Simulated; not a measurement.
# 1T-CrSeTe monolayer in a perpendicular field

What dipole does a perpendicular field induce in the 1T-CrSeTe monolayer? A positive field points along +c.

Program: an electronic-structure code. Level of theory: plane-wave DFT, PBE-D3(BJ), built-in PAW. Results are calculated unless marked as measured.

**1. Starting point**

The cell holds 3 atoms: 1 Te, 1 Cr and 1 Se. Cell: a = 3.450 Å, b = 3.450 Å, c = 37.412 Å, α = 90.0°, β = 90.0°, γ = 120.0°. Vacuum lies along c.

**2. Relaxation**

The starting cell is a guess, so the in-plane lattice and the atoms are relaxed first, with the slab cut off from its images along the normal.

File input.yaml:

```yaml
crystal:
  lattice:
    - [3.45, 0.0, 0.0]
    - [-1.725, 2.9877876431, 0.0]
    - [0.0, 0.0, 37.4116783408]
  atoms:
    - { symbol: Te, position: [0.6666666667, 0.3333333333, 0.4570765269] }
    - { symbol: Cr, position: [0.0, 0.0, 0.5038365676], spin: 3.0 }
    - { symbol: Se, position: [0.3333333333, 0.6666666667, 0.5429234731] }
  periodic: [true, true, false]
magnetization:
  spin_polarized: true
kpoints:
  mp_grid: { grid: [12, 12, 1] }
hamiltonian:
  xc: pbe
  dispersion: d3bj
scf:
  occupations: { method: fermi_dirac, width: 0.05 }
  convergence: { dr2_threshold: 1.0e-09 }
relax:
  f_tol: 0.004
  max_steps: 90
  cell: {}
output:
  write_potential: true
  write_density: true
  volumetric_format: npy
```

Launch:

```sh
$ dft run input.yaml --threads 2 --pin off --max-ram 3072MiB --backend cpu --events-out ev --progress --plain --runs-dir out
```

Numbers of over 12 decimals in the logs are rounded to 6 here.

What it wrote:

```text
Warning: relax.cell: scf.convergence.dr2_threshold = 1e-9 eV is looser than the 1.71872055839e-10 eV advised for a relaxation that steers and ends on the stress (1e-10 eV for each atom of the cell: 3, times the square of relax.cell.stress_2d_tol = 0.05 N/m over 13.2 Å (the atoms' height at the walk's start and 5 Å past either face), 3.785e-2 GPa, over a crystal's default 0.05). What an SCF threshold leaves in a stress goes as its square root, and in the free energy as the threshold itself, and one threshold admits the most on a small cell: [figures from the program's tests cut] Set scf.convergence.dr2_threshold to 1.71872055839e-10 eV or tighter. [rest of the remark cut]
Engine: dft, x86_64-unknown-linux-gnu
Pseudopotentials: kind: paw
Pseudopotential: Te, paw, valence charge 16, recommended cutoff 420 eV (normal), Te.paw
Pseudopotential: Cr, paw, valence charge 14, recommended cutoff 420 eV (normal), Cr.paw
Pseudopotential: Se, paw, valence charge 16, recommended cutoff 420 eV (normal), Se.paw
Functional definition: PBE
  parameter kappa = 0.804
  parameter beta = 0.066725
  exchange = pbe_x(kappa = kappa, mu = beta*pi^2/3)
  correlation = pbe_c(beta = beta)
Crystal: 3 atoms, lattice volume = 385.635 Å³
Basis set: ecut = 420 eV, 7493 PW (Γ), exchange–correlation on 48×48×512 points (8 copies of the dense FFT grid, shifted against one another)
Bands: 30, of which v1, the nominal top of the filled ones, is band 23 counted from 1 (22 counted from 0)
Symmetry: 6 space group operations
Space group: P3m1 (ITA 156), of the structure as read, at distance tolerance 7.3e-5 Å
Magnetic group: BNS 156.49 (UNI 1279), of the structure as read, at distance tolerance 7.3e-5 Å
k-points: 19 of 144 (time reversal used)
Non-local potential: Te, projectors of the file, l = 0: 2, l = 1: 2, l = 2: 2, l = 3: 2
Non-local potential: Cr, projectors of the file, l = 0: 3, l = 1: 2, l = 2: 3, l = 3: 1
Non-local potential: Se, projectors of the file, l = 0: 2, l = 1: 2, l = 2: 3, l = 3: 1
PAW form: soft (Blöchl's): semilocal exchange-correlation on the pseudo side does not see the compensation charge
PAW one-centre angular grid: Te, 590 points (default); XC on 64 Gauss nodes
PAW one-centre angular grid: Cr, 590 points (default); XC on 64 Gauss nodes
PAW one-centre angular grid: Se, 590 points (default); XC on 64 Gauss nodes
Initial density: superposition of atomic densities (neutral atoms: chi_scale 0, normalization atom)
Starting moments: Σ|m| = 3 μB on 1 of 3 sites
Initial wavefunctions: pseudopotential atomic-orbital guess
Functional: x = pbe(κ = 0.804, μ = 0.219515), c = pbe(β = 0.066725)
SCF iter   1: F=—  HF=-15829.615303 eV  |F-HF|=—  |Δ(HF+E_count)|=         —  Δρ=2.12e-2 (↑2.12e-2 ↓1.46e-2)  dr2=5.35e0  dr2_m=1.44e-1  M=2.325 μB ∫|m|=2.832 μB  β_m=0.30  ethr=3.10e-3  ⟨swp⟩=17.4  Hψ=8777  notcnv=0
Mixer restart at iter 1: flushing history
preconditioner: auto → LDOS  [metal: Δε(μ)=0.073 eV  Ē_g=8.794 eV  σ=0.050 eV  W_gap=0.35  n_scr=22 (ndim 8)  ℏωp=8.0 eV  f_vac=0.800  D(μ)=2.78/eV (n_scr^D=12)]
spin=Collinear: LDOS preconditioning applied to the charge; magnetization (m = ρ↑ − ρ↓) channel mixes plain (no charge-response kernel on spin).
SCF iter   2: F=—  HF=-15828.794042 eV  |F-HF|=—  |Δ(HF+E_count)|=   8.21e-1  Δρ=1.05e-2 (↑1.05e-2 ↓1.01e-2)  dr2=1.90e0  dr2_m=5.59e-2  M=2.355 μB ∫|m|=2.910 μB  β_m=0.47  ethr=3.10e-3  ⟨swp⟩=3.4  Hψ=2394  notcnv=0  defer=68
SCF iter   3: F=—  HF=-15828.574704 eV  |F-HF|=—  |Δ(HF+E_count)|=   2.19e-1  Δρ=3.49e-3 (↑2.03e-3 ↓3.49e-3)  dr2=4.72e-2  dr2_m=1.80e-2  M=2.363 μB ∫|m|=2.992 μB  β_m=0.55  ethr=3.10e-3  ⟨swp⟩=3.0  Hψ=1862  notcnv=0  defer=68
SCF iter   4: F=—  HF=-15828.591276 eV  |F-HF|=—  |Δ(HF+E_count)|=         —  Δρ=1.59e-3 (↑1.59e-3 ↓1.41e-3)  dr2=1.97e-3  dr2_m=7.11e-3  M=2.370 μB ∫|m|=3.061 μB  β_m=0.55  ethr=1.03e-4  ⟨swp⟩=3.8  Hψ=2911  notcnv=0  defer=69
SCF iter   5: F=—  HF=-15828.594879 eV  |F-HF|=—  |Δ(HF+E_count)|=   3.60e-3  Δρ=6.65e-4 (↑6.49e-4 ↓6.65e-4)  dr2=1.01e-3  dr2_m=1.42e-3  M=2.369 μB ∫|m|=3.066 μB  β_m=0.70  ethr=4.28e-6  ⟨swp⟩=3.3  Hψ=2517  notcnv=0  defer=70
SCF iter   6: F=—  HF=-15828.595572 eV  |F-HF|=—  |Δ(HF+E_count)|=   6.94e-4  Δρ=1.34e-4 (↑1.34e-4 ↓7.43e-5)  dr2=9.82e-5  dr2_m=2.88e-5  M=2.368 μB ∫|m|=3.072 μB  β_m=0.76  ethr=2.19e-6  ⟨swp⟩=3.1  Hψ=2119  notcnv=0  defer=70
SCF iter   7: F=—  HF=-15828.595559 eV  |F-HF|=—  |Δ(HF+E_count)|=   1.30e-5  Δρ=2.65e-5 (↑2.63e-5 ↓2.65e-5)  dr2=1.44e-5  dr2_m=5.03e-7  M=2.368 μB ∫|m|=3.071 μB  β_m=0.68  ethr=2.14e-7  ⟨swp⟩=3.0  Hψ=2142  notcnv=0  defer=70
SCF iter   8: F=—  HF=-15828.595559 eV  |F-HF|=—  |Δ(HF+E_count)|=   8.54e-7  Δρ=6.86e-6 (↑6.70e-6 ↓6.86e-6)  dr2=9.91e-7  dr2_m=6.48e-8  M=2.368 μB ∫|m|=3.071 μB  β_m=0.69  ethr=3.13e-8  ⟨swp⟩=3.3  Hψ=2155  notcnv=0  defer=70
SCF iter   9: F=—  HF=-15828.595559 eV  |F-HF|=—  |Δ(HF+E_count)|=   8.15e-7  Δρ=2.71e-6 (↑2.09e-6 ↓2.71e-6)  dr2=5.72e-8  dr2_m=1.13e-8  M=2.368 μB ∫|m|=3.071 μB  β_m=0.75  ethr=2.15e-9  ⟨swp⟩=3.0  Hψ=2093  notcnv=0  defer=70
SCF iter  10: F=—  HF=-15828.595560 eV  |F-HF|=—  |Δ(HF+E_count)|=   1.81e-7  Δρ=9.25e-7 (↑5.29e-7 ↓9.25e-7)  dr2=3.22e-9  dr2_m=9.46e-10  M=2.368 μB ∫|m|=3.071 μB  β_m=0.71  ethr=1.24e-10  ⟨swp⟩=3.1  Hψ=2358  notcnv=0  defer=70
SCF iter  11: F=—  HF=-15828.595560 eV  |F-HF|=—  |Δ(HF+E_count)|=   2.66e-8  Δρ=3.33e-7 (↑3.33e-7 ↓2.41e-7)  dr2=8.16e-10  dr2_m=2.33e-10  M=2.368 μB ∫|m|=3.071 μB  β_m=0.73  ethr=6.99e-12  ⟨swp⟩=3.8  Hψ=2502  notcnv=0  defer=70
SCF iter  12: F=-15828.595560 eV  HF=-15828.595560 eV  |F-HF|=5.06e-10  |Δ(HF+E_count)|=  3.27e-10  Δρ=8.35e-8 (↑8.35e-8 ↓7.72e-8)  dr2=9.26e-11  dr2_m=6.32e-12  M=2.368 μB ∫|m|=3.071 μB  ethr=1.77e-12  ⟨swp⟩=8.0  Hψ=7209  notcnv=0
WARN: dispersion: an atom stands within reach of a switch of its C6 between two reference coordination numbers of its element: through that C6 alone, e_disp changes by 0.025 eV or more while the distances to its neighbours run over a stretch of 0.05 Å that contains this geometry (sites counted from 0 in the run's list of atoms or, in a supercell that it derives, in that cell's: here a list of 3) — site 1 (Cr): coordination number 6.243 (about 6.03 to 6.45 with every neighbour 0.05 Å farther or nearer), switch near 6.223 between the references 10.619 (weight 0.81) and 1.827 (weight 0.19), e_disp changing by some 0.19 eV. [rest of the remark cut]
SCF 1 converged in 12 iterations: F = -15828.595560 eV  dr2 = 9.26e-11
[...]
preconditioner: auto → LDOS  [metal: Δε(μ)=0.060 eV  Ē_g=8.170 eV  σ=0.050 eV  W_gap=0.28  n_scr=16 (ndim 8)  ℏωp=7.9 eV  f_vac=0.804  D(μ)=1.24/eV (n_scr^D=8)]
spin=Collinear: LDOS preconditioning applied to the charge; magnetization (m = ρ↑ − ρ↓) channel mixes plain (no charge-response kernel on spin).
SCF iter   2: F=—  HF=-15828.816266 eV  |F-HF|=—  |Δ(HF+E_count)|=   6.11e-3  Δρ=3.72e-5 (↑3.72e-5 ↓3.28e-5)  dr2=1.00e-6  dr2_m=8.69e-8  M=2.402 μB ∫|m|=3.154 μB  β_m=0.56  ethr=9.20e-9  ⟨swp⟩=4.1  Hψ=2917  notcnv=0
SCF iter   3: F=—  HF=-15828.817452 eV  |F-HF|=—  |Δ(HF+E_count)|=   1.19e-3  Δρ=1.66e-5 (↑1.66e-5 ↓1.46e-5)  dr2=2.09e-7  dr2_m=1.83e-8  M=2.402 μB ∫|m|=3.154 μB  β_m=0.68  ethr=2.18e-9  ⟨swp⟩=3.5  Hψ=2141  notcnv=0
SCF iter   4: F=—  HF=-15828.817942 eV  |F-HF|=—  |Δ(HF+E_count)|=   4.90e-4  Δρ=2.30e-6 (↑2.30e-6 ↓1.81e-6)  dr2=2.73e-8  dr2_m=1.18e-9  M=2.402 μB ∫|m|=3.154 μB  β_m=0.63  ethr=4.54e-10  ⟨swp⟩=4.3  Hψ=2755  notcnv=0  defer=1
SCF iter   5: F=—  HF=-15828.817991 eV  |F-HF|=—  |Δ(HF+E_count)|=   4.89e-5  Δρ=4.27e-7 (↑4.27e-7 ↓2.64e-7)  dr2=1.45e-9  dr2_m=1.82e-10  M=2.402 μB ∫|m|=3.154 μB  β_m=0.63  ethr=5.94e-11  ⟨swp⟩=4.2  Hψ=2488  notcnv=0  defer=3
iter 6 met the thresholds in force, and the SCF goes on: an eigenvalue changes by 1.43 meV, over its tolerance of 0.06 meV (output.eigenvalues, Limitations)
SCF iter   6: F=-15828.817991 eV  HF=-15828.817991 eV  |F-HF|=2.36e-8  |Δ(HF+E_count)|=   6.89e-8  Δρ=1.27e-7 (↑1.27e-7 ↓1.09e-7)  dr2=3.94e-10  dr2_m=1.31e-11  M=2.402 μB ∫|m|=3.154 μB  β_m=0.72  ethr=2.17e-12  ⟨swp⟩=14.6  Hψ=8628  notcnv=0
iter 7 met the thresholds in force, and the SCF goes on: an eigenvalue changes by 0.37 meV, over its tolerance of 0.05 meV (output.eigenvalues, Limitations)
SCF iter   7: F=-15828.817991 eV  HF=-15828.817991 eV  |F-HF|=1.64e-11  |Δ(HF+E_count)|=   2.39e-8  Δρ=4.70e-8 (↑4.70e-8 ↓2.45e-8)  dr2=3.95e-11  dr2_m=1.30e-12  M=2.402 μB ∫|m|=3.154 μB  β_m=1.00  ethr=1.00e-12  ⟨swp⟩=7.9  Hψ=6303  notcnv=0
Mixer restart at iter 7: flushing history
iter 8 met the thresholds in force, and the SCF goes on: an eigenvalue changes by 0.17 meV, over its tolerance of 0.06 meV (output.eigenvalues, Limitations)
SCF iter   8: F=-15828.817991 eV  HF=-15828.817991 eV  |F-HF|=8.08e-10  |Δ(HF+E_count)|=  1.95e-10  Δρ=5.28e-8 (↑5.28e-8 ↓4.76e-8)  dr2=7.29e-10  dr2_m=3.74e-13  M=2.402 μB ∫|m|=3.154 μB  β_m=1.00  ethr=1.00e-12  ⟨swp⟩=7.9  Hψ=6198  notcnv=0  κ⁻¹=1.0e0(r=1)
SCF iter   9: F=-15828.817991 eV  HF=-15828.817991 eV  |F-HF|=1.16e-10  |Δ(HF+E_count)|=  7.28e-11  Δρ=5.43e-8 (↑5.43e-8 ↓2.68e-8)  dr2=9.24e-11  dr2_m=8.42e-13  M=2.402 μB ∫|m|=3.154 μB  ethr=1.00e-12  ⟨swp⟩=6.7  Hψ=5443  notcnv=0
WARN: dispersion: an atom stands within reach of a switch of its C6 between two reference coordination numbers of its element: through that C6 alone, e_disp changes by 0.025 eV or more while the distances to its neighbours run over a stretch of 0.05 Å that contains this geometry (sites counted from 0 in the run's list of atoms or, in a supercell that it derives, in that cell's: here a list of 3) — site 1 (Cr): coordination number 6.054 (about 5.84 to 6.27 with every neighbour 0.05 Å farther or nearer), switch near 6.223 between the references 1.827 (weight 1.00) and 10.619 (weight 0.00), e_disp changing by some 0.18 eV. [rest of the remark cut]
SCF 9 converged in 9 iterations: F = -15828.817991 eV  dr2 = 9.24e-11
relax step   9: F+E_penalty+E_count = -15828.81799104 eV  Δ(F+E_penalty+E_count) = -4.421e-4 eV  max|allowed force component| = 1.119e-3 eV/Å  Δτ_max = 0.0000 Å  P = +0.002 N/m  Ω = 396.661 Å³  fix = [c, alpha, beta]  reactions: c +0.000 N/m  stress off target by 1.87e-3 N/m on what of the cell is left free  SCF on the basis re-selected at this cell (its energy is not comparable with the rows above)  (9 SCF iters)
basis re-selected at this cell: Δ(F+E_penalty+E_count) = -4.421e-4 eV, ΔP = +0.005 N/m vs the last step (what re-selecting the basis moved, of the pressure what is left beyond the Pulay correction that the steps carried, after the strain that the cell walked since its last selection, with what the two solves' SCF thresholds leave and, on support functions, any second-order correction that the steps lacked; it is no m [...]
WARN: The output density's exchange-correlation potential varies sharply where the density is thin. Do not read a vacuum level from v_tot or v_xc, or from such a field of the output density. On a cell that repeats whose density bears no net charge and no dipole along the vacuum's axis use v_es (v_loc + v_h of the components); under efield.dipole_correction with no amplitude use v_es + v_field, which holds any externa [...]
SCF converged after 9 iterations
an eigenvalue changed by more than its tolerance at an iteration that met the thresholds in force, so the SCF went on 3 times, its first undamped step at iteration 7: the last check found none over its tolerance
Magnetization: 2.4017 μB (24.2009 up, 21.7991 down)
Absolute magnetization: 3.1478 μB (∫|ρ↑−ρ↓|, with the PAW one-centre terms)
Spin contamination: 0.2078 ħ² per cell (⟨S²⟩ above its minimum at these occupations)
Per-site moments (μB) at R_I (Å): [(-0.132001, 1.129823), (2.451080, 1.004540), (-0.109010, 1.004540)]
Free energy (F): -15828.817991 eV
Harris-Foulkes:  -15828.817991 eV  (|F-HF|=1.16e-10)
Internal energy: -15828.807150 eV  (E = F + TS)
E sigma→0 (E₀):  -15828.812571 eV
Entropy (-TS):   -0.010841 eV (-3.614 meV/atom)
Fermi energy:    -5.108226 eV
--- Per-component energies (eV) ---
  E_band       = -1552.856953
  E_kinetic    = 641.672368
  E_local      = -144325.552405  (includes V_loc(G=0)·N_el)
  E_nonlocal   = -823.595768
  E_hartree    = 71869.000598
  E_xc         = -367.445513
  E_vxc        = -379.406689  (∫ρ·V_xc dr)
  E_paw        = -7771.287684  (= ΣΔE_a)
  E_vpaw       = -403.976253  (= ΣTr[D̂ρ^β])
  E_aug_tail   = -0.000386  (compensation charges beyond the density's cutoff)
  E_ewald      = 64949.476375
  E_disp       = -1.074735  (pairwise vdW)
  E_smearing   = -0.010841  (= −TS)
  E_closure    = -0.000000  (closes the sum)
  Σ components = -15828.817991   (vs F -15828.817991, Δ=0.00e0)
--- Forces (eV/Å), atoms counted from 1 ---
  atom   1  Te    -0.00000000    -0.00000000     0.00004194
  atom   2  Cr    -0.00000000     0.00000000    -0.00111923
  atom   3  Se     0.00000000     0.00000000     0.00107764
  max |Σ_I F_I| component: 3.50e-7 eV/Å
--- 2D stress c σ (N/m, compression-positive) ---
        0.001870      -0.000000       0.000000
       -0.000000       0.001870      -0.000000
        0.000000      -0.000000       0.000000
  P = ½ c Tr σ = 0.0019 N/m
--- Band table (eV; the first three rows and the last of 38) ---
  k-point 0 ↑: bands = [... 19 lower, -7.1175, -6.2848, -6.2848, -5.4965, -3.5632, -3.5632, -1.8616, -1.8616, ... 3 higher]
  k-point 1 ↑: bands = [... 19 lower, -6.9513, -6.3520, -6.3353, -5.5429, -3.9556, -3.6353, -2.4588, -1.9982, ... 3 higher]
  k-point 2 ↑: bands = [... 19 lower, -6.9276, -6.6128, -6.4394, -5.6956, -4.6140, -3.8801, -3.3378, -2.2574, ... 3 higher]
  k-point 18 ↓: bands = [... 19 lower, -8.1688, -7.0964, -7.0130, -3.3297, -3.1568, -3.1131, -2.3876, -1.9414, ... 3 higher]
  the weakly bound empty levels are not read free of the cell's end (no_gap_told)
--- Relaxed structure (8 steps of the walk, 8 accepted, 1 SCFs on fresh bases) ---
  F+E_penalty+E_count = -15828.81799104 eV   max|allowed force component| = 1.119e-3 eV/Å   (the final SCF, on the basis selected at the relaxed cell)
  cell:  # Å, volume = 396.6605 Å³
    - [3.498973, 0, 0]
    - [-1.749486, 3.030199, 0]
    - [0, 0, 37.4116783408]
  atoms:
    - { symbol: Te, position: [0.666667, 0.333333, 0.456202] }
    - { symbol: Cr, position: [0, 0, 0.505641] }
    - { symbol: Se, position: [0.333333, 0.666667, 0.541993] }
```

It took 2.5 min on 2 threads of Intel Xeon 6975P-C (Granite Rapids), shared host; peak memory 0.88 GiB.

The steps of the relaxation:

```tsv
step	energy less that of the first step (eV)	largest force component (eV/Å)	volume (Å³)
1	0.0000	2.3506	385.63
2	-0.0137	1.0554	411.39
3	-0.1363	0.7137	412.62
4	-0.1830	0.6036	409.35
5	-0.2152	0.1520	405.16
6	-0.2200	0.0531	401.45
7	-0.2219	0.0243	396.99
8	-0.2220	0.0012	396.66
9*	-0.2224	0.0011	396.66
```

Relaxation steps marked * repeat the geometry before them on a plane-wave basis chosen anew for their cell, so energy and pressure can jump there.

Forces are held to the 6 operations that the run works with; a distortion that breaks them can't arise in this run.

```tsv
cell as run	before	after	change
a (Å)	3.450	3.499	+1.4 %
b (Å)	3.450	3.499	+1.4 %
```

The atoms that moved most (Å, along periodic axes as changes of fractional coordinates times the final cell, across vacuum about the mean position):

```tsv
atom	dx	dy	dz	length
Cr2	0.000	0.000	0.068	0.068
Se3	0.000	0.000	-0.035	0.035
Te1	0.000	0.000	-0.033	0.033
```

Final coordinates:

```xyz
3
Lattice="3.4990 0.0000 0.0000 -1.7495 3.0302 0.0000 0.0000 0.0000 37.4117" Properties=species:S:1:pos:R:3
Te    1.7495    1.0101   17.0673
Cr    0.0000    0.0000   18.9169
Se    0.0000    2.0201   20.2769
```

This step gave:

- energy at zero smearing: -15828.8126 eV
- total moment: 2.402 μB
- site moments: -0.1320, 2.451, -0.1090 μB

Site moment by atom:

```tsv
atom	site moment (μB)
Te1	-0.13
Cr2	2.45
Se3	-0.11
```

The lattice constant a goes from 3.450 to 3.499 Å.

(Continued in part 2 of 2.)

[Logs are printed without paths, hosts, clocks, repeated set-up lines and the standing remarks that a program may print on its own settings, such as how far it seeks lower states.]

[Hosts, paths, dates, database ids (printed as entryN), source tags and the programs' standing remarks are cut or masked in the printed files.]

[Maps of the electrostatic potential energy from the program leave out the sawtooth potential of an applied field or a dipole correction, so their vacuum need not be flat; planar profiles and work functions include it.]
